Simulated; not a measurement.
Records of electronic-structure calculations.

```xyz
2
Lattice="3.232 0.000 0.000 -1.616 2.799 0.000 0.000 0.000 6.959" Properties=species:S:1:pos:R:3 pbc="T T T" subject="KZr, from a guessed structure to a relaxed one" method="DFT, PBE, plane-wave PAW, files of the set soft_1, scalar-relativistic, no spin, cell and ions relaxed at zero pressure; PAW set soft_1 (and 1 further level or step)" program="unnamed code" settings_of_one_run="cutoff 420 eV, 8×8×4 k-mesh, Fermi-Dirac occupations, smearing width 0.05 eV, PAW set soft 1" cost="2 runs, 10 s in all on 4 threads of Arm Neoverse V2, shared host (the runs of this entry)" notes="Bands cross the Fermi level, so it is a metal or semimetal at this level. The electron count is odd, which forces that without spin polarisation or a larger cell." space_group_relaxed="P-6m2" conventional_cell="a = 3.232, b = 3.232, c = 6.959 Å; α = 90.0°, β = 90.0°, γ = 120.0°" volume_per_atom="31.48 Å³ (guess 44.24)"
Zr    1.616    0.933    0.000
K     0.000    0.000    3.479
```

[Logs are printed without paths, hosts, clocks, repeated set-up lines and the standing remarks that a program may print on its own settings, such as how far it seeks lower states.]

[Hosts, paths, dates, database ids (printed as entryN), source tags and the programs' standing remarks are cut or masked in the printed files.]
